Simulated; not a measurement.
**1T-HgF2 monolayer in a perpendicular field**

Aim: how the 1T-HgF2 monolayer screens a field along its normal, and what the field does to its bands. A positive field points along +c.

Calculated with an electronic-structure code; plane-wave DFT, PBE-D3(BJ), built-in PAW (set soft_1); PAW set soft_1.

Most raw output is cut from this account.

## Step 1: Starting point

The cell holds 3 atoms: 2 F and 1 Hg. Its edges and angles: a = 2.568 Å, b = 2.568 Å, c = 35.393 Å, α = 90.0°, β = 90.0°, γ = 120.0°. Vacuum lies along c.

## Step 2: Relaxation

The starting cell is a guess, so the in-plane lattice and the atoms are relaxed first, with the slab cut off from its images along the normal.

Input file input.yaml:

```yaml
crystal:
  lattice:
    - [2.568164, 0.0, 0.0]
    - [-1.284082, 2.2240952651, 0.0]
    - [0.0, 0.0, 35.3925758558]
  atoms:
    - { symbol: F, position: [0.6666666667, 0.3333333333, 0.4690249183] }
    - { symbol: Hg, position: [0.0, 0.0, 0.5] }
    - { symbol: F, position: [0.3333333333, 0.6666666667, 0.5309750817] }
  periodic: [true, true, false]
kpoints:
  mp_grid: { grid: [12, 12, 1] }
hamiltonian:
  xc: pbe
  dispersion: d3bj
  pseudopotentials: { kind: paw, paw: { folder: soft_1 } }
scf:
  occupations: { method: fermi_dirac, width: 0.05 }
  convergence: { dr2_threshold: 1.0e-09 }
relax:
  f_tol: 0.004
  max_steps: 90
  cell: {}
output:
  write_potential: true
  write_density: true
  volumetric_format: npy
```

Run with:

```bash
dft run input.yaml --threads 2 --pin off --max-ram 3072MiB --backend cpu --events-out ev --progress --plain --runs-dir out
```

Elapsed: 89 s, on 2 threads of Arm Neoverse V1, shared host; peak memory 0.62 GiB.

Step by step (22 of 25):

```csv
step,energy less that of the first step (eV),largest force component (eV/Å),volume (Å³)
1,0.0000,20.4451,202.16
2,-7.8731,10.1604,212.22
3,-11.6697,3.8237,229.43
4,-12.9302,1.4743,251.09
6,-13.4160,0.0455,285.58
7,-13.4168,0.0251,284.62
8,-13.4169,0.0000,284.45
9*,-13.8698,0.0194,284.45
10,-14.1730,0.0271,308.34
11,-14.3841,0.1077,333.27
12,-14.4859,0.1023,359.06
14,-14.4907,0.0080,367.23
15,-14.4907,0.0034,367.34
16*,-14.6736,0.0040,367.34
17,-14.7421,0.0132,386.62
18,-14.7592,0.0119,412.78
19,-14.7626,0.0005,408.60
20*,-14.7852,0.0018,408.60
22,-14.7851,0.0075,412.52
23,-14.7850,0.0058,413.00
24,-14.7851,0.0001,412.75
25*,-14.7862,0.0002,412.75
```

Relaxation steps marked * repeat the geometry before them on a plane-wave basis chosen anew for their cell, so energy and pressure can jump there. Other such steps can lie between the rows shown.

The run keeps the 12 symmetry operations that it works with, so distortions that break them were not tested.

```csv
cell as run,before,after,change
a (Å),2.568,3.670,+42.9 %
b (Å),2.568,3.670,+42.9 %
```

The atoms that moved most (Å, along periodic axes as changes of fractional coordinates times the final cell, across vacuum about the mean position):

```csv
atom,dx,dy,dz,length
F3,0.000,0.000,-0.085,0.085
F1,0.000,0.000,0.085,0.085
```

The relaxed structure:

```xyz
3
Lattice="3.6696 0.0000 0.0000 -1.8348 3.1780 0.0000 0.0000 0.0000 35.3926" Properties=species:S:1:pos:R:3
F     1.8348    1.0593   16.6854
Hg    0.0000    0.0000   17.6963
F     0.0000    2.1187   18.7072
```

This step gave:

* gap on the k-mesh: 1.852 eV

The lattice constant a goes from 2.568 to 3.670 Å.

## Step 3: Single point, field 0

A sawtooth potential applies the field, turning back in the middle of the vacuum. With the dipole correction the typed value is the field outside the slab. The induced dipole is small, so the SCF threshold is tight.

The cell differs from the one that the last finished run ended in (c 35.393 → 20.022 Å).

Input file input.yaml:

```yaml
crystal:
  lattice:
    - [3.6696176178, 0.0, 0.0]
    - [-1.8348088089, 3.1779820792, 0.0]
    - [0.0, 0.0, 20.0218265088]
  atoms:
    - { symbol: F, position: [0.6666666667, 0.3333333333, 0.4495094389] }
    - { symbol: Hg, position: [0.0, 0.0, 0.5] }
    - { symbol: F, position: [0.3333333333, 0.6666666667, 0.5504905611] }
kpoints:
  mp_grid: { grid: [18, 18, 1] }
  band_path:
    path: [[0, 0, 0], [0.5, 0, 0], [0.33333333, 0.33333333, 0], [0, 0, 0]]
    npoints: 16
hamiltonian:
  xc: pbe
  dispersion: d3bj
  pseudopotentials: { kind: paw, paw: { folder: soft_1 } }
scf:
  occupations: { method: fermi_dirac, width: 0.02585 }
  convergence: { dr2_threshold: 1.0e-10 }
efield:
  axis: 3
  dipole_correction: true
  ramp_position: 0.97
  ramp_width: 0.06
  amplitude: 0
output:
  dos: { projected: true, e_range: [-6, 5] }
  write_potential: true
  write_density: true
  volumetric_format: npy
  elf: true
```

Elapsed: 14 s, on 2 threads; peak memory 0.5 GiB; 28 s of CPU time.

This step gave:

```
dipole along the normal            : 6.05e-7 e·Å
gap along the path                 : 1.852 eV
smallest direct gap along the path : 1.852 eV
ionisation energy, upper face      : 8.175 eV
electron affinity, upper face      : 6.323 eV
gap, the smaller of path and mesh  : 1.852 eV
```

Running mean over a fixed 2.5 Å (it still follows the layers) of the planar mean; the ramp of the sawtooth is left out. The electron's electrostatic potential energy less the Fermi level by z:

z (Å), electron's electrostatic potential energy less the Fermi level (eV) and a bar from the least value:
```
      3.0       7.22 ##############################
      3.5       7.22 ##############################
      4.0       7.22 ##############################
      4.5       7.22 ##############################
      5.0       7.22 ##############################
      5.5       7.22 ##############################
      6.0       7.22 ##############################
      6.5       7.21 ##############################
      7.0       7.12 ##############################
      7.5       6.41 ############################
      8.0       4.60 #######################
      8.5       2.06 #################
      9.0      -0.76 #########
      9.5      -3.23 ###
     10.0      -4.37 
     10.5      -3.32 ###
     11.0      -0.88 #########
     11.5       1.94 ################
     12.0       4.50 #######################
     12.5       6.35 ############################
     13.0       7.11 ##############################
     13.5       7.20 ##############################
     14.0       7.22 ##############################
     14.5       7.22 ##############################
     15.0       7.22 ##############################
     15.5       7.22 ##############################
     16.0       7.22 ##############################
     16.5       7.22 ##############################
     17.0       7.22 ##############################
```

The density of states has structure finer than the step of the table below, so its rows give means over 0.25 eV, whole bins alone (the curve runs from -6 to 2.88 eV). Peaks (eV: height): -5.590: 13.2, -4.620: 18.3, -4.400: 17.8, -3.020: 11.8, -2.360: 15.8, -1.670: 34.0, -1.120: 15.0.

Table of density of states by energy, zero at the Fermi level of the run, which the smearing sets inside the gap; means over each step:

```csv
energy (eV),density of states (states/eV a cell)
-5.75,7.07
-5.50,7.46
-5.25,3.75
-5.00,4.07
-4.75,7.12
-4.50,9.68
-4.25,1.81
-4.00,1.97
-3.75,3.51
-3.50,2.12
-3.25,3.92
-3.00,6.38
-2.75,4.37
-2.50,5.37
-2.25,1.63
-2.00,0
-1.75,4.92
-1.50,2.66
-1.25,5.19
-1.00,2.82
-0.75,0
-0.50,0
-0.25,0
0.00,0
0.25,0
0.50,0
0.75,0
1.00,0.261
1.25,0.324
1.50,0.349
1.75,0.381
2.00,0.415
2.25,0.459
2.50,0.511
2.75,0.582
```

Projected DOS per atom over height of the atomic layer and energy from the Fermi level. Layers: F Hg F from below.

Values in states/eV, 22 rows by 3 columns, each cell a mean:
```
0.09 0.39 0.09
0.07 0.32 0.07
0.06 0.27 0.06
0.06 0.24 0.06
0.04 0.19 0.04
0.00 0.00 0.00
0.00 0.00 0.00
0.00 0.00 0.00
0.00 0.00 0.00
0.77 0.73 0.77
1.27 1.11 1.27
1.47 0.94 1.47
0.34 0.02 0.34
2.40 0.51 2.40
2.39 1.00 2.39
1.18 0.61 1.18
0.71 1.63 0.71
0.25 1.26 0.25
0.53 6.95 0.53
0.64 3.23 0.64
1.00 3.76 1.00
1.03 3.85 1.03
```
Columns: height of the atomic layer (Å) from 9 to 11.0; rows upwards: energy from the Fermi level (eV) from -5.96 to 2.86.

Electronic bands along the path, in eV, zero at the Fermi level of the run, which the smearing sets inside the gap:

```csv
point,band 14,band 15,band 16,band 17,band 18,band 19,band 20,band 21
Γ,-2.85,-2.49,-0.95,-0.95,0.90,5.50,6.97,7.55
halfway,-2.69,-2.35,-1.59,-1.10,2.17,6.54,7.79,8.39
M,-3.50,-2.67,-1.66,-1.10,3.62,7.27,8.39,10.05
halfway,-3.01,-2.73,-1.66,-1.31,3.76,7.79,8.55,10.20
K,-2.91,-2.91,-1.57,-1.57,3.92,8.79,9.02,9.02
halfway,-2.75,-2.36,-1.63,-1.22,2.50,6.85,8.01,8.63
Γ,-2.85,-2.49,-0.95,-0.95,0.90,5.50,6.97,7.55
```

ELF in the ca plane at fractional y = 0.000, with atoms of Hg within 0.2 Å of it. It is the smooth field of the valence electrons, not physical close to the nuclei.

Ten even steps from '0' (0.00) to '9' (0.69), each cell a mean:
```
00000000000000000001357887521000000000000000
00000000000000000000146665310000000000000000
00000000000000000000112432110000000000000000
00000000000000000012221111222100000000000000
00000000000000000023441002443100000000000000
00000000000000000013431001332100000000000000
00000000000000000001111221111000000000000000
00000000000000000000124554210000000000000000
00000000000000000001256776420000000000000000
00000000000000000001367997531000000000000000
```
Columns run along c (16.0 Å, from fractional 0.08 to 0.87 of the cell), rows up along a (3.7 Å). Atoms in or near the plane, at fractional coordinates: Hg at (0.50, 0.00).

Electrostatic potential energy in the ca plane at fractional y = 0.000, with atoms of Hg within 0.2 Å of it. With pseudopotentials it is smooth inside the atoms' cores, unlike the true potential.

Values in eV, 6 rows by 16 columns, each cell a mean:
```
  3   3   3   3   3   3   2  -8 -34 -21   1   3   3   3   3   3
  3   3   3   3   3   3   2  -1 -14  -6   2   3   3   3   3   3
  3   3   3   3   3   3   3   1   0   0   2   3   3   3   3   3
  3   3   3   3   3   3   3   1  -2   0   2   3   3   3   3   3
  3   3   3   3   3   3   2  -3 -23 -10   1   3   3   3   3   3
  3   3   3   3   3   3   2 -10 -34 -23   0   2   3   3   3   3
```
Columns run along c (16.0 Å, from fractional 0.08 to 0.87 of the cell; values clipped at the 3rd and 97th percentile), rows up along a (3.7 Å). Atoms in or near the plane, at fractional coordinates: Hg at (0.50, 0.00).

Valence density in the ca plane at fractional y = 0.000, with atoms of Hg within 0.2 Å of it. It is the smooth field of the valence electrons, not physical close to the nuclei.

Ten steps, logarithmic in the rise over the least value, from '0' (0 e/Å³) to '9' (15 e/Å³), each cell a mean:
```
00000000000000000000258997410000000000000000
00000000000000000000136775210000000000000000
00000000000000000000113432100000000000000000
00000000000000000000111111110000000000000000
00000000000000000000111111110000000000000000
00000000000000000000111111110000000000000000
00000000000000000000112222100000000000000000
00000000000000000000124554200000000000000000
00000000000000000000147886310000000000000000
00000000000000000000258998410000000000000000
```
Columns run along c (16.0 Å, from fractional 0.08 to 0.87 of the cell), rows up along a (3.7 Å). Atoms in or near the plane, at fractional coordinates: Hg at (0.50, 0.00).

The gap is 1.85 eV, with the valence edge 8.17 eV and the conduction edge 6.32 eV under the upper vacuum level. Spin-orbit coupling, left out in this run, matters for the bands of elements this heavy.

## Step 4: Single point, field 0.1 V/Å

input.yaml: that of step 3 with these lines changed.

```diff
@@ -24,7 +24,6 @@
   dipole_correction: true
-  ramp_position: 0.97
-  ramp_width: 0.06
-  amplitude: 0
+  ramp_position: 0.9136
+  ramp_width: 0.1728
+  amplitude: 0.1
 output:
-  dos: { projected: true, e_range: [-6, 5] }
   write_potential: true
@@ -32,2 +31 @@
   volumetric_format: npy
-  elf: true
```

It took 14 s on 2 threads; peak memory 0.48 GiB; 27 s of CPU time.

The dipole is 0.0162 e·Å, and the gap 1.851 eV.

## Step 5: Single point, field -0.1 V/Å

input.yaml: that of step 4 with these lines changed.

```diff
@@ -26,3 +26,3 @@
   ramp_width: 0.1728
-  amplitude: 0.1
+  amplitude: -0.1
 output:
```

Elapsed: 14 s, on 2 threads; peak memory 0.48 GiB; 27 s of CPU time.

The dipole is -0.0162 e·Å, and the gap 1.851 eV.

## Step 6: Response, atoms held

This step: plane-wave DFT, PBE-D3(BJ), built-in PAW (set soft_1); response to a field along the normal, atoms held; PAW set soft_1.

The dipoles give the slope, and the difference of two potentials shows where the field is screened.

This step gave:

- equivalent conductor thickness p/(ε₀AE): 2.507 Å
- distance between the outer atoms: 2.022 Å

The dipole of the cell by applied field:

```csv
applied field (V/Å),dipole of the cell (e·Å)
-0.1000,-0.0162
0.0000,6.1e-7
0.1000,0.0162
```

Local field over the applied field, running mean. From the potentials at -0.1 and 0.1 V/Å; running mean over 2.5 Å. Local field over applied field against z:

z (Å), local field over applied field and a bar from the least value:
```
     4.00      1.000 ##############################
     4.45      1.000 ##############################
     4.89      1.000 ##############################
     5.19      1.000 ##############################
     5.64      0.998 ##############################
     6.08      0.995 ##############################
     6.53      0.984 #############################
     6.97      0.955 ############################
     7.27      0.916 ###########################
     7.71      0.825 #######################
     8.16      0.701 ##################
     8.60      0.557 ############
     9.05      0.420 ######
     9.34      0.339 ###
     9.79      0.265 
    10.23      0.265 
    10.68      0.339 ###
    10.97      0.420 ######
    11.42      0.557 ############
    11.86      0.701 ##################
    12.31      0.825 #######################
    12.75      0.916 ###########################
    13.05      0.955 ############################
    13.50      0.984 #############################
    13.94      0.995 ##############################
    14.39      0.998 ##############################
    14.83      1.000 ##############################
    15.13      1.000 ##############################
    15.57      1.000 ##############################
    16.02      1.000 ##############################
```

Electrons, planar mean, per unit field. The induced electron density by z:

```csv
z (Å),induced electron density (e/Å³ per V/Å)
4.00,5.0e-8
4.30,1.1e-7
4.60,2.5e-7
5.04,9.0e-7
5.34,2.1e-6
5.64,5.0e-6
5.93,1.1e-5
6.23,2.6e-5
6.67,8.7e-5
6.97,1.9e-4
7.27,3.9e-4
7.56,7.8e-4
7.86,0.00146
8.16,0.00245
8.60,0.00282
8.90,0.00195
9.20,0.00296
9.49,9.2e-4
9.79,-6.5e-5
10.23,6.5e-5
10.53,-9.2e-4
10.83,-0.00296
11.12,-0.00195
11.42,-0.00282
11.86,-0.00245
12.16,-0.00146
12.46,-7.8e-4
12.75,-3.9e-4
13.05,-1.9e-4
13.35,-8.7e-5
13.79,-2.6e-5
14.09,-1.1e-5
14.39,-5.0e-6
14.68,-2.1e-6
14.98,-9.0e-7
15.42,-2.5e-7
15.72,-1.1e-7
16.02,-5.0e-8
```

The smaller of the gaps on the path and on the k-mesh, counted as 0 under 0.03 eV. The gap stays at 1.85 eV for applied field from -0.1 to 0.1 V/Å.

By hand: between -0.1 and 0.1 V/Å the dipole changes by 0.03232 e·Å, a slope of 0.1616 e·Å²/V. A perfect conductor of thickness t has p = ε₀AEt, so t = 180.95 × 0.1616 / 11.662 = 2.51 Å (e/ε₀ = 180.95 V·Å, A in Å²).

The induced dipole is that of a conductor 2.51 Å thick.

## Step 7: What came out

- gap without field: 1.85 eV
- ionisation energy, upper face: 8.17 eV
- electron affinity, upper face: 6.32 eV
- equivalent conductor thickness, atoms held: 2.51 Å

What this shows: The induced dipole equals that of a perfect conductor 2.51 Å thick, while the outer atoms lie 2.02 Å apart; an out-of-plane ε follows only once a thickness t is chosen, by 1 − 1/ε = 2.51 Å / t. The gap stays within 0.01 eV of 1.85 eV over the fields run, up to 0.1 V/Å in size. Semilocal functionals give gaps that are too small, and excitons are not included. Spin-orbit coupling is left out, which matters for the bands of elements this heavy.

[Logs are printed without paths, hosts, clocks, repeated set-up lines and the standing remarks that a program may print on its own settings, such as how far it seeks lower states.]

[Hosts, paths, dates, database ids (printed as entryN), source tags and the programs' standing remarks are cut or masked in the printed files.]

[Maps of the electrostatic potential energy from the program leave out the sawtooth potential of an applied field or a dipole correction, so their vacuum need not be flat; planar profiles and work functions include it.]
